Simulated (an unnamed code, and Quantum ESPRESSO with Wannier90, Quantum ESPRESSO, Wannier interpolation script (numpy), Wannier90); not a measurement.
**2H NiF2 monolayer in the unnamed code and in Quantum ESPRESSO with Wannier90**

The same cell of 2H NiF2 monolayer goes through two programs. Which numbers are robust?

Method: PBE, plane waves, spinors with spin–orbit coupling; Wannier interpolation, in the unnamed code, and Quantum ESPRESSO with Wannier90.

### Step 1. Set-up

The cell holds 3 atoms: 1 Ni and 2 F. Cell: a = 2.306 Å, b = 2.306 Å, c = 15.340 Å, α = 90.0°, β = 90.0°, γ = 120.0°. own sheet built from covalent radii, 13 A of vacuum; start for a relaxation. Vacuum lies along c.

 

### Step 2. Coarse relaxation

The built sheet is only a guess, so atoms and in-plane cell are relaxed first, cheaply: no spin–orbit coupling and a coarse mesh. The height of the cell is held.

Contents of input.yaml:

```yaml
crystal:
  lattice:
    - [2.30594, 0.0, 0.0]
    - [-1.15297, 1.997003, 0.0]
    - [0.0, 0.0, 15.34]
  atoms:
    - { symbol: Ni, position: [0.0, 0.0, 0.5], spin: 2.0 }
    - { symbol: F, position: [0.33333333, 0.66666667, 0.57641072] }
    - { symbol: F, position: [0.33333333, 0.66666667, 0.42358928] }
magnetization:
  spin_polarized: true
kpoints:
  mp_grid: { grid: [8, 8, 1] }
scf:
  occupations: { method: fermi_dirac, width: 0.05 }
  max_iter: 100
  lower_state_search: "off"
hamiltonian:
  xc: pbe
  pseudopotentials: { kind: paw, paw: { folder: soft_1 } }
relax:
  adjacent_minimum: "off"
  f_tol: 0.05
  max_steps: 40
  cell: { fix: [c, alpha, beta] }
```

On the command line:

```sh
$ dft run input.yaml --threads 4 --pin off --max-ram 10240MiB --backend cpu --events-out ev --progress --plain --runs-dir out
```

Numbers of over 12 decimals in the logs are rounded to 6 here.

What it wrote:

```text
Engine: dft, aarch64-unknown-linux-gnu
Pseudopotentials: kind: paw
Pseudopotential: Ni, paw, valence charge 18, recommended cutoff 420 eV (normal), soft_1/Ni.paw
Pseudopotential: F, paw, valence charge 7, recommended cutoff 420 eV (normal), soft_1/F.paw
Functional definition: PBE
  parameter kappa = 0.804
  parameter beta = 0.066725
[...]
cell:  # Å, volume = 112.0002 Å³
    - [2.903564, 0, 0.0]
    - [-1.451782, 2.514560, 0.0]
    - [0.0, 0.0, 15.34]
  atoms:
    - { symbol: Ni, position: [3.7007434429898756e-17, 3.2895496857430804e-17, 0.5] }
    - { symbol: F, position: [0.333333, 0.666667, 0.579492] }
    - { symbol: F, position: [0.333333, 0.666667, 0.420508] }
[key lines of the parts left out:]
SCF converged after 10 iterations
Magnetization: 2.0000 μB (17.0000 up, 15.0000 down)
Free energy (F): -7454.669976 eV
Fermi energy:    -3.150975 eV
P = ⅓ Tr σ = 0.0080 GPa (0.080 kbar)
```

The job ended after 16 s (4 threads of Arm Neoverse V2, shared host; peak memory 0.4 GiB).

Step by step:

```csv
step,energy less that of the first step (eV),largest force component (eV/Å),pressure (GPa),volume (Å³)
1,0.0000,7.9590,50.30,70.64
2,-2.4009,4.2256,27.48,77.69
3,-3.7082,1.5812,11.93,85.08
4,-4.1499,0.3549,2.36,92.75
5,-4.1769,0.0583,-0.48,95.44
6,-4.1772,0.0210,-0.53,95.37
7*,-4.5228,0.0494,4.28,95.37
8,-4.7343,0.0374,1.64,103.76
9,-4.7676,0.0695,0.04,110.25
10,-4.7688,0.0015,-0.02,109.95
11*,-4.8126,0.0083,0.43,109.95
12,-4.8148,0.0046,0.13,111.44
13,-4.8146,0.0047,0.00,112.00
14*,-4.8166,0.0044,0.01,112.00
```

Relaxation steps marked * repeat the geometry before them on a plane-wave basis chosen anew for their cell, so energy and pressure can jump there.

The run keeps the 12 symmetry operations that it works with, so distortions that break them were not tested.

```csv
cell as run,before,after,change
a (Å),2.306,2.904,+25.9 %
b (Å),2.306,2.904,+25.9 %
```

The atoms that moved most (Å, along periodic axes as changes of fractional coordinates times the final cell, across vacuum about the mean position):

```csv
atom,dx,dy,dz,length
F3,0.000,0.000,-0.047,0.047
F2,0.000,0.000,0.047,0.047
```

Final coordinates:

```
Ni F
1.0
     2.90356    0.00000    0.00000
    -1.45178    2.51456    0.00000
     0.00000    0.00000   15.34000
Ni F
1 2
Direct
  0.00000 0.00000 0.50000
  0.33333 0.66667 0.57949
  0.33333 0.66667 0.42051
```

### Step 3. Relaxation

A finer mesh and a tighter force limit finish the relaxation; a new start also renews the basis for the changed cell.

input.yaml, the sections that differ from step 2:

```yaml
crystal:
  lattice:
    - [2.9035641183, 0.0, 0.0]
    - [-1.4517820591, 2.514560288, 0.0]
    - [0.0, 0.0, 15.34]
  atoms:
    - { symbol: Ni, position: [0.0, 0.0, 0.5], spin: 2.0 }
    - { symbol: F, position: [0.3333333333, 0.6666666667, 0.5794917028] }
    - { symbol: F, position: [0.3333333333, 0.6666666667, 0.4205082972] }
kpoints:
  mp_grid: { grid: [9, 9, 1] }
relax:
  adjacent_minimum: "off"
  f_tol: 0.01
  max_steps: 60
  cell: { fix: [c, alpha, beta] }
# magnetization, scf, hamiltonian: as in step 2
```

What it wrote:

```text
[...]
Crystal: 3 atoms, lattice volume = 112.000 Å³
Basis set: ecut = 420 eV, 2163 PW (Γ), exchange–correlation on 40×40×216 points (8 copies of the dense FFT grid, shifted against one another)
Bands: 21, of which v1, the nominal top of the filled ones, is band 16 counted from 1 (15 counted from 0)
Symmetry: 12 space group operations
[...]
--- Relaxed structure (1 steps of the walk, 1 accepted, 1 SCFs on fresh bases) ---
[...]
cell:  # Å, volume = 112.0002 Å³
    - [2.903564, -2.886749076277029e-11, 0.0]
    - [-1.451782, 2.514560, 0.0]
    - [0.0, 0.0, 15.34]
  atoms:
    - { symbol: Ni, position: [0.0, -2.878355989888598e-17, 0.5] }
    - { symbol: F, position: [0.333333, 0.666667, 0.5794917028] }
    - { symbol: F, position: [0.333333, 0.666667, 0.4205082972] }
[key lines of the parts left out:]
SCF converged after 6 iterations
Magnetization: 2.0000 μB (17.0000 up, 15.0000 down)
Free energy (F): -7454.670092 eV
Fermi energy:    -3.151079 eV
P = ⅓ Tr σ = 0.0084 GPa (0.084 kbar)
```

Run time: 3.2 s. Hardware: 4 threads; peak memory 0.41 GiB.

Little changed from the start: no atom moved by 0.005 Å and no cell edge by 0.1 %.

The relaxations use PAW potentials, the runs below norm-conserving ones.

### Step 4. Self-consistent run, the unnamed code

Without spin–orbit coupling the anomalous Hall conductivity of a collinear magnet vanishes, so the run uses two-component states. It also sets the energy scale for the windows of the Wannier step. With the coupling on, the direction of the moments lowers the symmetry and decides which components may be finite. A path through the zone is solved too, as a test for the model.

Starting order: parallel moments, majority spin along (0.00, 0.00, 1.00).

Contents of input.yaml:

```yaml
crystal:
  lattice:
    - [2.9035641183, 0.0, 0.0]
    - [-1.4517820591, 2.514560288, 0.0]
    - [0.0, 0.0, 15.34]
  atoms:
    - { symbol: Ni, position: [0.0, 0.0, 0.5], spin: 2.0, spin_axis: [0.0, 0.0, 1.0] }
    - { symbol: F, position: [0.3333333333, 0.6666666667, 0.5794917028] }
    - { symbol: F, position: [0.3333333333, 0.6666666667, 0.4205082972] }
kpoints:
  mp_grid: { grid: [8, 8, 1] }
  band_path:
    path:
      - [0.0, 0.0, 0.0]
      - [0.5, 0.0, 0.0]
      - [0.3333333333, 0.3333333333, 0.0]
      - [0.0, 0.0, 0.0]
    npoints: 15
scf:
  occupations: { method: fermi_dirac, width: 0.05 }
  n_extra_bands: 6
  max_iter: 120
  lower_state_search: "off"
hamiltonian:
  xc: pbe
  pseudopotentials: { kind: nc_fr }
magnetization:
  noncollinear: true
  spin_orbit: true
basis:
  ecutwfc: 1070.0
output:
  write_bands: true
  eigenvalues: true
checkpoint:
  write: ck
```

What it wrote:

```text
Warning: basis.ecutwfc = 1070 eV is below the records' recommended 1333.357926 eV, and the density's cutoff is lower with it unless basis.ecutrho_ratio is high enough to keep the records' density cutoff: compare with a run at a higher cutoff
[...]
Crystal: 3 atoms, lattice volume = 112.000 Å³
Basis set: ecut = 1070 eV, 8943 PW (Γ)
[...]
k-point 0: bands = [... 28 lower, -4.5150, -4.3843, -3.4533, -3.3153, -3.0703, -2.9768, -0.7489, -0.5196, ... 2 higher]
  k-point 1: bands = [... 28 lower, -4.5572, -4.4242, -3.4770, -3.3368, -3.0829, -2.9200, -0.1654, 0.0790, ... 2 higher]
  k-point 2: bands = [... 28 lower, -4.6538, -4.5131, -3.5367, -3.3759, -3.0428, -2.7323, 1.1758, 1.4465, ... 2 higher]
  k-point 14: bands = [... 28 lower, -4.6301, -4.2562, -4.1286, -3.1930, -2.8265, -2.4471, 4.5968, 4.7833, ... 2 higher]
[key lines of the parts left out:]
SCF converged after 15 iterations
Magnetization: |M| = 1.9851 μB,  M = (-0.0000, -0.0000, +1.9851) μB
Free energy (F): -5905.986200 eV
Fermi energy:    -3.121584 eV
```

It took 45 s on 4 threads; peak memory 1.5 GiB; 3 min of CPU time.

This step gave:

```
Fermi energy  : -3.122 eV
magnetization : 1.985 μB
```

The run ends ferromagnetic, in the typed pattern.

The cutoff lies under the one recommended for these potentials, to save time; total energies need not be converged at it.

### Step 5. Topological invariants

The run restarts from the converged density, follows the filled states over planes of the zone, and reads parities where the symmetry of the state allows it.

input.yaml, the sections that differ from step 4:

```yaml
kpoints:
  mp_grid: { grid: [8, 8, 1] }
checkpoint:
  read: ck
output:
  topological_invariants: true
# crystal, scf, hamiltonian, magnetization, basis: as in step 4
```

What it wrote:

```text
[...]
Crystal: 3 atoms, lattice volume = 112.000 Å³
Basis set: ecut = 1070 eV, 8943 PW (Γ)
Bands: 38, of which v1, the nominal top of the filled ones, is band 32 counted from 1 (31 counted from 0)
Symmetry: 6 space group operations + 6 with time reversal
[...]
k-points: 15 of 64 (time reversal used)
[...]
smallest direct gap kept (no minimum is searched for): 0.0761 eV, known to 6.4e-3 eV, at k = (0.3346, 0.3346, 0.0000) in reciprocal vectors
  plane       C
  k3 = 0      –   in a cell that reaches it, or an image of one, bands 32 and 33 are not found separated: smallest gap kept 0.0761 eV, known to 6.4e-3 eV, at k = (0.3346, 0.3346, 0.0000) in reciprocal vectors
[key lines of the parts left out:]
Converged-ψ floor refinement (derivative, response, wavefunction or occupation consumer): ⟨swp⟩=7.8  Hψ=1972  notcnv=0
SCF converged after 3 iterations
Magnetization: |M| = 1.9851 μB,  M = (-0.0000, -0.0000, +1.9851) μB
Free energy (F): -5905.986200 eV
Fermi energy:    -3.121699 eV
```

Elapsed: 51 s, on 4 threads; peak memory 1.9 GiB.

Planes of the zone:

```csv
normal,place,result
b3,centre,bands touch or are unresolved
```

The lowest 32 bands and the next ones touch, or come too close for this mesh to tell, so no index of the whole zone is read.

### Step 6. Overlaps and projections

Hall sums need up to millions of k-points, far too many to solve directly. Wannier functions carry the Hamiltonian from a coarse mesh to any point. States in the frozen window are kept exactly on the mesh, and the wide outer window gives the s and p orbitals states to project on.

Trial orbitals: Ni 4s, Ni 3d, F 2s and F 2p (28 spinor functions). The windows are counted from the Fermi energy of the run before: outer to 13.1 eV above it, frozen to 2.2 eV.

Changes to input.yaml since step 5:

```diff
@@ -26,3 +26,12 @@
   read: ck
+  post_process_only: true
 output:
-  topological_invariants: true
+  wannier:
+    kmesh: [5, 5, 1]
+    projections:
+      - { species: Ni, l: s, shell: 4 }
+      - { species: Ni, l: d, shell: 3 }
+      - { species: F, l: s, shell: 2 }
+      - { species: F, l: p, shell: 2 }
+    seedname: w
+    disentanglement: { window: [-26.82, 9.99], frozen_window: [-26.82, -0.87] }
```

What it wrote:

```text
[...]
Crystal: 3 atoms, lattice volume = 112.000 Å³
Basis set: ecut = 1070 eV, 8943 PW (Γ)
Bands: 38, of which v1, the nominal top of the filled ones, is band 32 counted from 1 (31 counted from 0)
Symmetry: 6 space group operations + 6 with time reversal
[...]
k-points: 15 of 64 (time reversal used)
Projection manifold: j_resolved (fully-relativistic pseudo-atomic orbitals)
[...]
--- Band table (eV; the first three rows and the last of 15) ---
  k-point 0: bands = [... 28 lower, -4.5150, -4.3843, -3.4533, -3.3153, -3.0703, -2.9768, -0.7489, -0.5196, ... 2 higher]
  k-point 1: bands = [... 28 lower, -4.5572, -4.4242, -3.4770, -3.3368, -3.0829, -2.9200, -0.1654, 0.0790, ... 2 higher]
  k-point 2: bands = [... 28 lower, -4.6538, -4.5131, -3.5367, -3.3759, -3.0428, -2.7323, 1.1758, 1.4465, ... 2 higher]
  k-point 14: bands = [... 28 lower, -4.6301, -4.2562, -4.1286, -3.1930, -2.8265, -2.4471, 4.5968, 4.7833, ... 2 higher]
[key lines of the parts left out:]
Magnetization: |M| = 1.9851 μB,  M = (+0.0000, -0.0000, +1.9851) μB
Free energy (F): -5905.986200 eV
Fermi energy:    -3.121584 eV
```

It took 44 s on 4 threads; peak memory 1.3 GiB; 2.8 min of CPU time.

The run warns that some states missed the solver's threshold; the test on the path below shows whether that reached the model.

The run wrote the overlaps, projections and energies for the next step.

### Step 7. Sums over the zone

Now the model is summed over the zone. Several meshes show the convergence; the finer ones use the symmetry of the state to skip equivalent points.

A script picks the subspace from the projections, lowers the spread by a short descent, and takes spin and orbital operators from the orthonormalised projections. Pairs of states closer than 0.02 eV are damped in the spin and orbital sums (the key broadening serves the optics alone). Meshes are rounded to multiples of the Wannier mesh, and the results are averaged over the point group, which imposes its zeros and equalities. The tops of the windows are set anew from the energies on the Wannier mesh. The cell holds 15.3 Å along the normal, vacuum included. Logs give S/cm of that cell; tables and results give the sheet's conductance, and components with a current or field along the normal have no meaning. The axis is that of the majority spin, which the programs print as a positive magnetization.

Contents of berry.in:

```
seed = w
model = projections
fermi_energy = -3.12158
temperature = 100
threads = 4
electrons = 24
moments = -0.000 -0.000 1.612  -0.000 -0.000 0.282  0.000 0.000 0.282
meshes = 65 65 1  140 140 1  210 210 1
reduce_mesh = true
outer_window = -26.82 8.89
frozen_window = -26.82 -0.62
subspace_iterations = 15
spread_steps = 150
start = atomic
broadening = 0.05
plane = -0.5 -0.5 -0.0  1 0 0  0 1 0
plane_points = 61
node_window = 0.2
node_mesh = 14
tight_binding_limit = true
bands_file = bands.tsv
path = 0 0 0  0.5 -0 0  0.33333333 0.33333333 0  0 0 0
check_window = 1.5
```

On the command line:

```sh
$ python berry.py berry.in
```

What it wrote:

```text
Wannier interpolation of Berry-phase quantities

 bands 48, functions 28, k-points 25 (5 5 1), neighbours 8
 states in the outer window: 30 to 39; frozen: 26 to 27
 subspace: Omega_I = 13.0774 A^2 after 15 iterations; least singular value of the projections 4.75e-01; spread descent 150 steps; share on the trial orbitals 0.9969
 total spread 14.8908 A^2
   n      centre (A)                     spread (A^2)
   1    0.0000    0.0044    7.6700     1.9087
   2    0.0000    0.0083    7.6700     1.9668
   3    0.0000    0.0000    7.6700     0.4289
   4    0.0000    0.0001    7.6700     0.4473
   5    0.0000    0.0036    7.6700     0.3719
   6    0.0000    0.0048    7.6700     0.4060
[...]
sums are averaged over 12 operations of the point group (6 with time reversal)
 Fermi level of the model for 24 electrons at 100 K: -3.0958 eV (+26 meV from the typed one)

 bands on the path within 1.5 eV of the Fermi level: miss against the run's own, r.m.s. 2.2 meV, largest 8 meV (472 levels)
 model ready after 4 s

 anomalous Hall conductivity at the Fermi level (S/cm)
   mesh            T = 0: yz          zx          xy    |  T: yz          zx          xy       seconds   points summed
   65   65    1          0.0         0.0         3.4  |         0.0         0.0        13.7       1.4      4225
  140  140    1          0.0         0.0         3.0  |         0.0         0.0        13.6       1.2      3625
  210  210    1          0.0         0.0         3.0  |         0.0         0.0        13.6       2.6      7900
 mesh 65 65 1: spin Hall z:xy x:yz y:zx       4.2      -2.3      -1.1; orbital      24.2    -116.5      -4.6; Nernst   0.000   0.000  -0.270
 mesh 140 140 1: spin Hall z:xy x:yz y:zx       4.1      -2.3      -1.1; orbital      23.9    -116.5      -4.9; Nernst   0.000   0.000  -0.270
 mesh 210 210 1: spin Hall z:xy x:yz y:zx       4.1      -2.3      -1.1; orbital      24.0    -116.5      -4.8; Nernst   0.000   0.000  -0.271
 without the off-diagonal position elements, mesh 140 140 1, at T:         0.0         0.0        11.2
 largest part removed by the averaging on the shifted mesh 65 65 1 (noise of model and mesh): ahc 0, shc 0, ohc 0

 at the Fermi level, T = 100 K: states below 24.000, density of states 3.287 /eV a cell
 anomalous Nernst conductivity yz zx xy (A/(m K)):     0.000     0.000    -0.271
 plasma energies xx yy zz (eV):    0.559    0.559    0.000
 spin moment of the model (muB):    0.000    0.000    1.990
 orbital moment about the atoms (muB):   0.0000   0.0000   0.1776
 spin Hall conductivity ((hbar/e) S/cm); rows current, columns field
   x         0.0        0.0        0.0
             0.0        0.0       -2.3
             0.0        1.1        0.0
   y         0.0        0.0        2.3
             0.0        0.0        0.0
            -1.1        0.0        0.0
   z         0.0        4.1        0.0
            -4.1        0.0        0.0
             0.0        0.0        0.0
 orbital (atom-centred) Hall conductivity ((hbar/e) S/cm); rows current, columns field
   x         0.0        0.0        0.0
             0.0        0.0     -116.5
             0.0        4.8        0.0
   y         0.0        0.0      116.5
             0.0        0.0        0.0
            -4.8        0.0        0.0
   z         0.0       24.0        0.0
           -24.0        0.0        0.0
             0.0        0.0        0.0
[...]
curvature map on 61 x 61 points: largest |Omega| x y z (A^2)        0.0        0.0        2.3

 touching points of neighbouring bands within 0.2 eV: 0 found (0 s; the search isn't exhaustive)
    k (fractional)              lower band  E-EF (eV)  Chern number

 done after 12 s
```

Run time: 12 s. Hardware: 4 threads; peak memory 0.14 GiB; 31 s of CPU time.

Counting electrons on the dense mesh moves the Fermi energy by +26 meV from the typed one; the mesh and smearing of the self-consistent run and the miss of the model all enter. All sums of the script use the moved value.

The model follows the run's bands within 1.5 eV of the Fermi energy to 2.2 meV r.m.s. and 8.2 meV at worst, inside the 50 and 400 meV that were set as limits.

On the meshes from coarse to fine the Hall conductance at 100 K reads 0.054, 0.054 and 0.054 e²/h. The value is small.

On the meshes from coarse to fine the spin Hall component z:xy at 100 K reads 0.017, 0.016 and 0.016 (hbar/e) e²/h. The value is small.

T = 100 K, mesh [210, 210, 1]. Anomalous Hall conductivity, xy against shift of the Fermi energy, zero at the neutral filling:

shift of the Fermi energy (eV), anomalous Hall conductivity, xy (e²/h) and a bar from the least value:
```
    -1.50     -0.396 ########
    -1.40      0.002 ###############
    -1.35     -0.009 ##############
    -1.25     -0.263 ##########
    -1.20     -0.300 #########
    -1.10     -0.219 ###########
    -1.00     -0.127 ############
    -0.95     -0.099 #############
    -0.85     -0.059 ##############
    -0.75     -0.031 ##############
    -0.70     -0.020 ##############
    -0.60     -0.017 ##############
    -0.55     -0.034 ##############
    -0.45     -0.197 ###########
    -0.35     -0.862 
    -0.30     -0.169 ############
    -0.20      0.054 ###############
    -0.10      0.055 ###############
    -0.05      0.046 ###############
     0.00      0.054 ###############
     0.05      0.757 ###########################
     0.10      0.917 ##############################
     0.20      0.377 #####################
     0.30      0.138 #################
     0.35      0.086 ################
     0.45      0.021 ###############
     0.55     -0.010 ##############
     0.60      0.007 ###############
     0.70      0.005 ###############
     0.75      0.000 ###############
     0.85      0.000 ###############
     0.95      0.000 ###############
     1.00      0.000 ###############
     1.10      0.000 ###############
     1.20      0.000 ###############
     1.25      0.000 ###############
     1.35      0.000 ###############
     1.40      0.000 ###############
     1.50      0.000 ###############
```

T = 100 K, mesh [210, 210, 1]. Table of spin Hall conductivity, z:xy by shift of the Fermi energy, zero at the neutral filling:

```csv
shift of the Fermi energy (eV),"spin Hall conductivity, z:xy ((hbar/e) e²/h)"
-1.50,0.069
-1.40,-0.027
-1.30,-0.034
-1.20,-0.131
-1.10,-0.107
-1.00,-0.061
-0.90,-0.038
-0.80,-0.022
-0.65,-0.008
-0.55,-0.018
-0.45,-0.097
-0.35,-0.411
-0.25,-0.018
-0.15,0.016
-0.05,0.011
0.00,0.016
0.05,0.356
0.15,0.296
0.25,0.124
0.35,0.042
0.45,0.01
0.55,-0.006
0.65,0.002
0.80,-0.002
0.90,-0.002
1.00,-0.002
1.10,-0.002
1.20,-0.002
1.30,-0.002
1.40,-0.002
1.50,-0.002
```

(Part 1 of 2 ends here.)

[Logs and program files are shortened in this print: banners, set-up blocks, solver, clock and traceback lines can be left out without a mark of their own.]

[Logs are printed without paths, hosts, clocks, repeated set-up lines and the standing remarks that a program may print on its own settings, such as how far it seeks lower states.]

[Hosts, paths, dates, database ids (printed as entryN), source tags and the programs' standing remarks are cut or masked in the printed files.]

[Where a cell is said to come from a database of computed structures, the database is the Materials Project.]

[Lattice constants of own cells that a recipe calls measured were typed without a cited source.]

[This study's Quantum ESPRESSO runs used version 7.5.]
